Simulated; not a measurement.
# OH on Fe(110): change of the work function, part 2 of 3

Aim: the work function of Fe(110) at several coverages of OH (top site), and the dipole that each adsorbate carries.

Plane-wave DFT, LDA, built-in PAW.

So far, work function, upper face (eV): step 2 (the clean slab) 5.03; step 3 (18 atoms, coverage 0.25 ML, cell 2x2) 3.50.

## Step 4: Adsorbate added, k-mesh 7×7×1, coverage 0.5 ML

System of this step: OH/Fe(110). The cell holds 20 atoms: 16 Fe, 2 O and 2 H. Cell: a = 4.971 Å, b = 4.971 Å, c = 26.695 Å, α = 90.0°, β = 90.0°, γ = 70.5°. Vacuum lies along c.

Another coverage, to see how the dipoles act on each other as their distance changes.

File input.yaml:

```yaml
crystal:
  lattice:
    - [4.058792924, -2.87, 0.0]
    - [4.058792924, 2.87, 0.0]
    - [0.0, 0.0, 26.69471244]
  atoms:
    - { symbol: Fe, position: [0.0, 0.0, 0.3371454186], spin: 2.56 }
    - { symbol: Fe, position: [0.25, 0.25, 0.4131678319], spin: 2.18 }
    - { symbol: Fe, position: [0.0, 0.0, 0.4835048668], spin: 2.03 }
    - { symbol: Fe, position: [0.25, 0.25, 0.5519711993], spin: 2.34 }
    - { symbol: Fe, position: [0.0, 0.5, 0.3371454186], spin: 2.56 }
    - { symbol: Fe, position: [0.25, 0.75, 0.4131678319], spin: 2.18 }
    - { symbol: Fe, position: [0.0, 0.5, 0.4835048668], spin: 2.03 }
    - { symbol: Fe, position: [0.25, 0.75, 0.5519711993], spin: 2.34 }
    - { symbol: Fe, position: [0.5, 0.0, 0.3371454186], spin: 2.56 }
    - { symbol: Fe, position: [0.75, 0.25, 0.4131678319], spin: 2.18 }
    - { symbol: Fe, position: [0.5, 0.0, 0.4835048668], spin: 2.03 }
    - { symbol: Fe, position: [0.75, 0.25, 0.5519711993], spin: 2.34 }
    - { symbol: Fe, position: [0.5, 0.5, 0.3371454186], spin: 2.56 }
    - { symbol: Fe, position: [0.75, 0.75, 0.4131678319], spin: 2.18 }
    - { symbol: Fe, position: [0.5, 0.5, 0.4835048668], spin: 2.03 }
    - { symbol: Fe, position: [0.75, 0.75, 0.5519711993], spin: 2.34 }
    - { symbol: O, position: [0.25, 0.25, 0.6261431914] }
    - { symbol: O, position: [0.75, 0.75, 0.6261431914] }
    - { symbol: H, position: [0.25, 0.25, 0.6628545814] }
    - { symbol: H, position: [0.75, 0.75, 0.6628545814] }
magnetization:
  spin_polarized: true
kpoints:
  mp_grid: { grid: [7, 7, 1] }
hamiltonian:
  xc: lda
scf:
  occupations: { method: fermi_dirac, width: 0.1 }
  convergence: { dr2_threshold: 1.0e-08 }
efield:
  axis: 3
  dipole_correction: true
  ramp_position: 0.97
  ramp_width: 0.06
relax:
  f_tol: 0.02
  max_steps: 60
  constraints: [{ sites: [0, 1, 4, 5, 8, 9, 12, 13] }]
output:
  bader: true
  dos: { projected: true, e_range: [-8, 4] }
  write_potential: true
  write_density: true
  volumetric_format: npy
```

Command:

```
> dft run input.yaml --threads 4 --pin off --max-ram 12288MiB --backend cpu --events-out ev --progress --plain --runs-dir out
```

Wall time 27 min (4 threads of Arm Neoverse V1, shared host); peak memory 4.5 GiB.

The steps of the relaxation:

```tsv
step	energy less that of the first step (eV)	largest force component (eV/Å)
1	0.0000	3.0847
2	-0.7260	1.9863
3	-0.8662	1.1327
4	-0.9169	1.2077
5	-0.9503	0.0988
6	-0.9508	0.0167
```

The run keeps the 8 symmetry operations that it works with, so distortions that break them were not tested.

The atoms that moved most (Å):

```tsv
atom	dx	dy	dz	length
H19	0.000	0.000	-0.169	0.169
H20	0.000	0.000	-0.169	0.169
O17	0.000	0.000	-0.152	0.152
O18	0.000	0.000	-0.152	0.152
Fe4	0.000	0.000	0.092	0.092
Fe16	0.000	0.000	0.092	0.092
Fe12	0.000	0.000	-0.014	0.014
Fe8	0.000	0.000	-0.014	0.014
```

The relaxed structure:

```cif
data_structure
_symmetry_space_group_name_H-M 'P 1'
_symmetry_Int_Tables_number 1
_cell_length_a 4.9710
_cell_length_b 4.9710
_cell_length_c 26.6947
_cell_angle_alpha 90.000
_cell_angle_beta 90.000
_cell_angle_gamma 70.529
_cell_volume 621.92
loop_
_atom_site_label
_atom_site_type_symbol
_atom_site_fract_x
_atom_site_fract_y
_atom_site_fract_z
_atom_site_occupancy
Fe1 Fe 0.00000 0.00000 0.33715 1
Fe2 Fe 0.25000 0.25000 0.41317 1
Fe3 Fe 0.00000 0.00000 0.48325 1
Fe4 Fe 0.25000 0.25000 0.55542 1
Fe5 Fe 0.00000 0.50000 0.33715 1
Fe6 Fe 0.25000 0.75000 0.41317 1
Fe7 Fe 0.00000 0.50000 0.48366 1
Fe8 Fe 0.25000 0.75000 0.55144 1
Fe9 Fe 0.50000 0.00000 0.33715 1
Fe10 Fe 0.75000 0.25000 0.41317 1
Fe11 Fe 0.50000 0.00000 0.48366 1
Fe12 Fe 0.75000 0.25000 0.55144 1
Fe13 Fe 0.50000 0.50000 0.33715 1
Fe14 Fe 0.75000 0.75000 0.41317 1
Fe15 Fe 0.50000 0.50000 0.48325 1
Fe16 Fe 0.75000 0.75000 0.55542 1
O17 O 0.25000 0.25000 0.62044 1
O18 O 0.75000 0.75000 0.62044 1
H19 H 0.25000 0.25000 0.65653 1
H20 H 0.75000 0.75000 0.65653 1
```

This step gave:

```yaml
energy_at_zero_smearing: -71850.4525 eV
total_moment: 38.27 μB
work_function_upper_face: 2.760 eV
work_function_lower_face: 5.064 eV
dipole_along_the_normal: 0.2967 e·Å
step_between_the_vacuum_levels: -2.305 eV
```

The density of states has structure finer than the step of the table below, so its rows give means over 0.25 eV, whole bins alone (the curve runs from -8 to 1.98 eV). Peaks (eV: height): total -2.710: 34.3, -1.650: 35.2, -1.380: 39.5, -1.230: 55.6, -1.020: 53.8, 1.230: 35.3, 1.620: 48.0; up -3.430: 26.4, -3.160: 26.9, -2.770: 22.8, -1.140: 36.8, -1.020: 37.2, -0.870: 37.6, -0.810: 34.6; down -1.380: 23.1, -1.230: 22.4, -0.990: 24.4, 1.230: 30.6, 1.350: 30.1, 1.620: 45.1, 1.830: 25.2.

Table of density of states by energy, zero at the Fermi level; means over each step; values in states/eV a cell:

```tsv
energy (eV)	total	up	down
-7.75	0.611	0.519	0.0918
-7.50	1.01	0.507	0.505
-7.25	1.04	0.530	0.511
-7.00	1.12	0.625	0.492
-6.75	1.29	0.773	0.517
-6.50	1.66	1.03	0.630
-6.25	2.03	1.36	0.663
-6.00	2.35	1.37	0.976
-5.75	2.48	1.23	1.24
-5.50	4.24	2.91	1.33
-5.25	5.85	4.80	1.06
-5.00	8.06	6.80	1.27
-4.75	14.7	11.5	3.17
-4.50	13.4	9.55	3.89
-4.25	18.8	15.5	3.32
-4.00	17.1	10.7	6.36
-3.75	18.9	12.8	6.14
-3.50	21.0	14.5	6.55
-3.25	23.6	18.1	5.44
-3.00	28.1	19.3	8.84
-2.75	30.5	19.6	10.9
-2.50	21.5	14.1	7.39
-2.25	22.2	13.7	8.52
-2.00	19.8	12.5	7.35
-1.75	27.0	12.3	14.7
-1.50	31.7	17.3	14.5
-1.25	46.4	28.1	18.3
-1.00	46.9	31.6	15.3
-0.75	40.1	27.0	13.1
-0.50	26.2	12.7	13.5
-0.25	21.5	12.8	8.72
0.00	21.9	11.1	10.8
0.25	13.4	4.48	8.88
0.50	13.9	3.02	10.9
0.75	17.0	2.62	14.4
1.00	22.0	2.22	19.7
1.25	29.0	3.56	25.5
1.50	32.6	2.93	29.6
1.75	29.4	3.13	26.3
```

Projected DOS per atom over height of the atomic layer and energy from the Fermi level. Layers: Fe4 Fe4 Fe4 Fe4 O2 H2 from below.

Values in states/eV, 22 rows by 6 columns, each cell a mean:
```
1.57 1.65 1.62 1.39 0.18 0.16
1.77 1.70 1.58 1.93 0.25 0.05
1.21 1.06 1.05 1.21 0.20 0.02
0.92 0.64 0.63 0.96 0.16 0.01
1.23 1.08 1.19 1.20 0.23 0.01
2.01 1.58 1.63 1.38 0.26 0.01
2.96 3.16 2.74 2.44 0.56 0.01
2.62 2.14 1.85 2.28 0.36 0.01
1.46 1.15 1.45 1.52 0.30 0.00
1.80 1.12 1.05 1.06 0.29 0.00
1.71 1.69 1.71 1.60 0.62 0.00
1.36 1.70 1.64 1.22 0.60 0.00
0.80 1.02 1.15 1.01 1.30 0.00
0.69 1.00 0.96 1.04 1.37 0.00
0.35 0.73 0.88 0.86 1.31 0.00
0.22 0.36 0.46 0.62 0.81 0.00
0.14 0.22 0.26 0.28 0.31 0.00
0.11 0.16 0.17 0.12 0.03 0.00
0.07 0.13 0.14 0.07 0.02 0.00
0.03 0.11 0.12 0.03 0.02 0.00
0.03 0.10 0.10 0.02 0.02 0.00
0.02 0.06 0.06 0.01 0.02 0.00
```
Columns: height of the atomic layer (Å) from 9 to 17.5 (not evenly spaced); rows upwards: energy from the Fermi level (eV) from -7.96 to 1.95.

Projected DOS per atom, spin up over height of the atomic layer and energy from the Fermi level. Layers: Fe4 Fe4 Fe4 Fe4 O2 H2 from below.

Ten even steps from '0' (0.00 states/eV) to '9' (2.24 states/eV), each cell a mean:
```
000000
000000
000000
001000
134200
345300
898720
743610
411400
622300
644400
555410
233310
233320
123220
011230
000010
000000
000000
000000
000000
000000
```
Columns: height of the atomic layer (Å) from 9 to 17.5 (not evenly spaced); rows upwards: energy from the Fermi level (eV) from -7.96 to 1.95.

Projected DOS per atom, spin down over height of the atomic layer and energy from the Fermi level. Layers: Fe4 Fe4 Fe4 Fe4 O2 H2 from below.

Ten even steps from '0' (0.00 states/eV) to '9' (1.77 states/eV), each cell a mean:
```
888700
988910
655600
422400
411400
732300
654400
465400
245200
222100
134320
122120
011150
001140
000130
000000
000000
000000
000000
000000
000000
000000
```
Columns: height of the atomic layer (Å) from 9 to 17.5 (not evenly spaced); rows upwards: energy from the Fermi level (eV) from -7.96 to 1.95.

Site moment by atom:

```tsv
atom	site moment (μB)
Fe1	2.55
Fe2	2.24
Fe3	2.04
Fe4	2.08
Fe5	2.57
Fe6	2.17
Fe7	2.05
Fe8	2.60
Fe9	2.57
Fe10	2.17
Fe11	2.05
Fe12	2.60
Fe13	2.55
Fe14	2.24
Fe15	2.04
Fe16	2.08
O17	0.08
O18	0.08
H19	0.00
H20	0.00
```

The relaxation took 6 steps and lowered the energy by 0.95 eV; the largest force on the free atoms ends at 0.017 eV/Å.

The covered face has 2.76 eV, -2.27 eV against the clean one; the bare back face has moved by -0.02 eV, a measure of how thin the slab is.

## Step 5: Adsorbate added, k-mesh 13×13×1, coverage 1 ML

System of this step: OH/Fe(110). The cell holds 6 atoms: 4 Fe, 1 O and 1 H. Cell: a = 2.485 Å, b = 2.485 Å, c = 26.695 Å, α = 90.0°, β = 90.0°, γ = 70.5°. Vacuum lies along c.

input.yaml, the sections that differ from step 4:

```yaml
crystal:
  lattice:
    - [2.029396462, -1.435, 0.0]
    - [2.029396462, 1.435, 0.0]
    - [0.0, 0.0, 26.69471244]
  atoms:
    - { symbol: Fe, position: [0.0, 0.0, 0.3371454186], spin: 2.56 }
    - { symbol: Fe, position: [0.5, 0.5, 0.4131678319], spin: 2.18 }
    - { symbol: Fe, position: [0.0, 0.0, 0.4835048668], spin: 2.03 }
    - { symbol: Fe, position: [0.5, 0.5, 0.5519711993], spin: 2.34 }
    - { symbol: O, position: [0.5, 0.5, 0.6261431914] }
    - { symbol: H, position: [0.5, 0.5, 0.6628545814] }
kpoints:
  mp_grid: { grid: [13, 13, 1] }
relax:
  f_tol: 0.02
  max_steps: 60
  constraints: [{ sites: [0, 1] }]
output:
  bader: true
  write_potential: true
  write_density: true
  volumetric_format: npy
# magnetization, hamiltonian, scf, efield: as in step 4
```

It took 3.7 min on 4 threads; peak memory 0.84 GiB.

The steps of the relaxation:

```tsv
step	energy less that of the first step (eV)	largest force component (eV/Å)
1	0.0000	2.6393
2	-0.2908	2.4680
3	-0.4275	2.7498
4	-0.4959	1.8222
5	-0.5417	0.1322
6	-0.5422	0.0086
```

Forces are held to the 4 operations that the run works with; a distortion that breaks them can't arise in this run.

The atoms that moved most (Å):

```tsv
atom	dx	dy	dz	length
H6	0.000	0.000	-0.271	0.271
O5	0.000	0.000	-0.256	0.256
Fe4	0.000	0.000	0.025	0.025
Fe3	0.000	0.000	-0.007	0.007
```

The relaxation took 6 steps and lowered the energy by 0.54 eV; the largest force on the free atoms ends at 0.0086 eV/Å.

The covered face has 2.21 eV, -2.82 eV against the clean one; the bare back face has moved by -0.04 eV, a measure of how thin the slab is.

## Step 6: Work function against coverage

This step: plane-wave DFT, LDA, built-in PAW; work function against coverage.

The runs are now put side by side.

This step gave:

```yaml
work_function_of_the_clean_face: 5.032 eV
largest_change_of_the_work_function: -2.819 eV
```

Work function of the covered face against coverage:

```tsv
coverage (adsorbates/nm²)	work function of the covered face (eV)
0.00	5.03
4.29	3.50
8.58	2.76
17.17	2.21
```

The dipole per adsorbate comes from the change of the cell's dipole. Coverage, by row:

```tsv
coverage (1/nm²)	coverage (ML)	work function (eV)	change (eV)	dipole per adsorbate, positive end outwards (debye)	mean height of the added atoms over the highest substrate atom (Å)
4.292	0.25	3.504	-1.528	0.934	2.221
8.585	0.5	2.76	-2.272	0.696	2.218
17.17	1	2.213	-2.819	0.43	2.181
```

## Step 7: The slab at 0.25 ML, atoms frozen

This step: plane-wave DFT, LDA, built-in PAW.

System of this step: OH/Fe(110). The cell holds 18 atoms: 16 Fe, 1 O and 1 H. Its edges and angles: a = 4.971 Å, b = 4.971 Å, c = 26.695 Å, α = 90.0°, β = 90.0°, γ = 70.5°. Vacuum lies along c.

To see where the charge goes, the covered slab, the bare substrate and the adsorbate layer are each run at the same frozen positions and on the same grid.

File input.yaml:

```yaml
crystal:
  lattice:
    - [4.058792924, -2.87, 0.0]
    - [4.058792924, 2.87, 0.0]
    - [0.0, 0.0, 26.69471244]
  atoms:
    - { symbol: Fe, position: [0.0, 0.0, 0.3371454186], spin: 2.5 }
    - { symbol: Fe, position: [0.25, 0.25, 0.4131678319], spin: 2.5 }
    - { symbol: Fe, position: [0.0021254224, 0.0021254224, 0.4834435539], spin: 2.5 }
    - { symbol: Fe, position: [0.25, 0.25, 0.5587317859], spin: 2.5 }
    - { symbol: Fe, position: [0.0, 0.5, 0.3371454186], spin: 2.5 }
    - { symbol: Fe, position: [0.25, 0.75, 0.4131678319], spin: 2.5 }
    - { symbol: Fe, position: [0.0030703142, 0.4969296858, 0.4835438485], spin: 2.5 }
    - { symbol: Fe, position: [0.25, 0.75, 0.5517463802], spin: 2.5 }
    - { symbol: Fe, position: [0.5, 0.0, 0.3371454186], spin: 2.5 }
    - { symbol: Fe, position: [0.75, 0.25, 0.4131678319], spin: 2.5 }
    - { symbol: Fe, position: [0.4969296858, 0.0030703142, 0.4835438485], spin: 2.5 }
    - { symbol: Fe, position: [0.75, 0.25, 0.5517463802], spin: 2.5 }
    - { symbol: Fe, position: [0.5, 0.5, 0.3371454186], spin: 2.5 }
    - { symbol: Fe, position: [0.75, 0.75, 0.4131678319], spin: 2.5 }
    - { symbol: Fe, position: [0.4978745776, 0.4978745776, 0.4834435539], spin: 2.5 }
    - { symbol: Fe, position: [0.75, 0.75, 0.5496086433], spin: 2.5 }
    - { symbol: O, position: [0.25, 0.25, 0.6238532444] }
    - { symbol: H, position: [0.25, 0.25, 0.6599802705] }
magnetization:
  spin_polarized: true
kpoints:
  mp_grid: { grid: [7, 7, 1] }
hamiltonian:
  xc: lda
scf:
  occupations: { method: fermi_dirac, width: 0.1 }
  convergence: { dr2_threshold: 1.0e-08 }
efield:
  axis: 3
  dipole_correction: true
  ramp_position: 0.97
  ramp_width: 0.06
output:
  write_potential: true
  write_density: true
  volumetric_format: npy
```

Wall time 8.7 min (4 threads); peak memory 4.7 GiB; 34 min of CPU time.

This step gave:

- energy at zero smearing: -71279.7789 eV
- total moment: 37.82 μB
- work function, upper face: 3.504 eV
- work function, lower face: 5.068 eV
- dipole along the normal: 0.2014 e·Å
- step between the vacuum levels: -1.564 eV

The work function of the upper face is 3.50 eV.

## Step 8: The substrate of the 0.25 ML cell alone

System of this step: OH/Fe(110), substrate alone, atoms held. The cell holds 16 atoms: 16 Fe. Cell: a = 4.971 Å, b = 4.971 Å, c = 26.695 Å, α = 90.0°, β = 90.0°, γ = 70.5°. Vacuum lies along c.

The second part, atoms unmoved.

input.yaml, the sections that differ from step 7:

```yaml
crystal:
  lattice:
    - [4.058792924, -2.87, 0.0]
    - [4.058792924, 2.87, 0.0]
    - [0.0, 0.0, 26.69471244]
  atoms:
    - { symbol: Fe, position: [0.0, 0.0, 0.3371454186], spin: 2.56 }
    - { symbol: Fe, position: [0.25, 0.25, 0.4131678319], spin: 2.17 }
    - { symbol: Fe, position: [0.0021254224, 0.0021254224, 0.4834435539], spin: 2.05 }
    - { symbol: Fe, position: [0.25, 0.25, 0.5587317859], spin: 2.09 }
    - { symbol: Fe, position: [0.0, 0.5, 0.3371454186], spin: 2.57 }
    - { symbol: Fe, position: [0.25, 0.75, 0.4131678319], spin: 2.19 }
    - { symbol: Fe, position: [0.0030703142, 0.4969296858, 0.4835438485], spin: 2.04 }
    - { symbol: Fe, position: [0.25, 0.75, 0.5517463802], spin: 2.47 }
    - { symbol: Fe, position: [0.5, 0.0, 0.3371454186], spin: 2.57 }
    - { symbol: Fe, position: [0.75, 0.25, 0.4131678319], spin: 2.19 }
    - { symbol: Fe, position: [0.4969296858, 0.0030703142, 0.4835438485], spin: 2.04 }
    - { symbol: Fe, position: [0.75, 0.25, 0.5517463802], spin: 2.47 }
    - { symbol: Fe, position: [0.5, 0.5, 0.3371454186], spin: 2.56 }
    - { symbol: Fe, position: [0.75, 0.75, 0.4131678319], spin: 2.23 }
    - { symbol: Fe, position: [0.4978745776, 0.4978745776, 0.4834435539], spin: 2.05 }
    - { symbol: Fe, position: [0.75, 0.75, 0.5496086433], spin: 2.34 }
# magnetization, kpoints, hamiltonian, scf, efield, output: as in step 7
```

Elapsed: 5.9 min, on 4 threads; peak memory 4.6 GiB; 23 min of CPU time.

This step gave:

| Item | Value |
| --- | --- |
| energy at zero smearing | -70708.8192 eV |
| total moment | 37.37 μB |
| work function, upper face | 5.011 eV |
| work function, lower face | 5.092 eV |
| dipole along the normal | 0.01046 e·Å |
| step between the vacuum levels | -0.08124 eV |

Site moment by atom:

```tsv
atom	site moment (μB)
Fe1	2.56
Fe2	2.16
Fe3	2.03
Fe4	2.60
Fe5	2.56
Fe6	2.18
Fe7	2.08
Fe8	2.33
Fe9	2.56
Fe10	2.18
Fe11	2.08
Fe12	2.33
Fe13	2.56
Fe14	2.21
Fe15	2.03
Fe16	2.25
```

The work function of the upper face is 5.01 eV.

## Step 9: The adsorbate layer of the 0.25 ML cell alone

System of this step: OH/Fe(110), adsorbate layer alone, atoms held. The cell holds 2 atoms: 1 O and 1 H. Its edges and angles: a = 4.971 Å, b = 4.971 Å, c = 26.695 Å, α = 90.0°, β = 90.0°, γ = 70.5°. Vacuum lies along c.

The third part; a free layer of atoms may carry a moment, so spin is on.

input.yaml, the sections that differ from step 8:

```yaml
crystal:
  lattice:
    - [4.058792924, -2.87, 0.0]
    - [4.058792924, 2.87, 0.0]
    - [0.0, 0.0, 26.69471244]
  atoms:
    - { symbol: O, position: [0.25, 0.25, 0.6238532444], spin: 1.0 }
    - { symbol: H, position: [0.25, 0.25, 0.6599802705] }
# magnetization, kpoints, hamiltonian, scf, efield, output: as in step 8
```

The job ended after 11 s (4 threads; peak memory 0.78 GiB).

This step gave:

| Quantity | Value |
| --- | --- |
| energy at zero smearing | -566.9228 eV |
| total moment | 1.0000 μB |
| site moments | 0.3192, -0.003842 μB |
| work function, upper face | 6.120 eV |
| work function, lower face | 8.523 eV |
| dipole along the normal | 0.3093 e·Å |
| step between the vacuum levels | -2.403 eV |

Site moment by atom:

```tsv
atom	site moment (μB)
O1	0.319
H2	-0.004
```

The free layer carries a moment of 1.0 μB a cell.

## Step 10: Where the charge went at 0.25 ML

This step: plane-wave DFT, LDA, built-in PAW; density difference on adsorption.

The densities of the parts are taken from that of the whole and averaged over planes; the first moment of what is left gives the step in the potential.

Numbers from this step:

* largest charge moved: -0.006936 e/Å²
* potential step from the moved charge: 0.9195 eV

The electron density difference oscillates, so the rows of the table below give means over windows of 0.5 Å about each position, cut where the curve ends. Its maxima inside the range that stand out by 2 % of the span (Å: e/Å³): 13.64: 0.00146, 14.83: 0.00303, 16.17: 0.00427, 16.76: 0.0128. Its minima: 14.53: -5.7e-4, 15.42: -0.0161, 16.31: 0.00347, 17.65: -0.00172.

Planar mean, whole system less its parts. Electron density difference against z; means over each step:

z (Å), electron density difference (e/Å³) and a bar from the least value:
```
      4.5     0.0000 ###################
      5.0     0.0000 ###################
      5.5     0.0000 ###################
      6.0     0.0000 ###################
      6.5     0.0000 ###################
      7.0    -0.0001 ###################
      7.5    -0.0001 ###################
      8.0     0.0000 ###################
      8.5     0.0001 ###################
      9.0     0.0000 ###################
      9.5     0.0001 ###################
     10.0    -0.0001 ###################
     10.5     0.0000 ###################
     11.0    -0.0002 ##################
     11.5     0.0001 ###################
     12.0     0.0002 ###################
     12.5    -0.0001 ###################
     13.0    -0.0001 ###################
     13.5     0.0011 ####################
     14.0     0.0006 ####################
     14.5     0.0000 ###################
     15.0    -0.0007 ##################
     15.5    -0.0129 
     16.0     0.0002 ###################
     16.5     0.0078 ##############################
     17.0     0.0062 ############################
     17.5    -0.0007 ##################
     18.0    -0.0011 #################
     18.5    -0.0003 ##################
     19.0     0.0000 ###################
     19.5     0.0000 ###################
     20.0     0.0000 ###################
     20.5     0.0000 ###################
     21.0     0.0000 ###################
```

Planar mean, whole system less its parts. Table of electrons moved below z by z:

```tsv
z (Å)	electrons moved below z (e/Å²)
4	-8.5e-8
5	-9.2e-7
6	-7.6e-6
7	-4.3e-5
8	-8.3e-5
9	-1.6e-5
10	2.0e-5
11	-6.5e-5
12	2.8e-5
13	-7.7e-5
14	7.7e-4
15	0.00150
16	-0.00662
17	6.2e-4
18	2.9e-4
19	-4.4e-6
20	-2.6e-6
21	-4.7e-7
```

[end of part 2 of 3]

[Logs are printed without paths, hosts, clocks, repeated set-up lines and the standing remarks that a program may print on its own settings, such as how far it seeks lower states.]

[Hosts, paths, dates, database ids (printed as entryN), source tags and the programs' standing remarks are cut or masked in the printed files.]

[Maps of the electrostatic potential energy from the program leave out the sawtooth potential of an applied field or a dipole correction, so their vacuum need not be flat; planar profiles and work functions include it.]
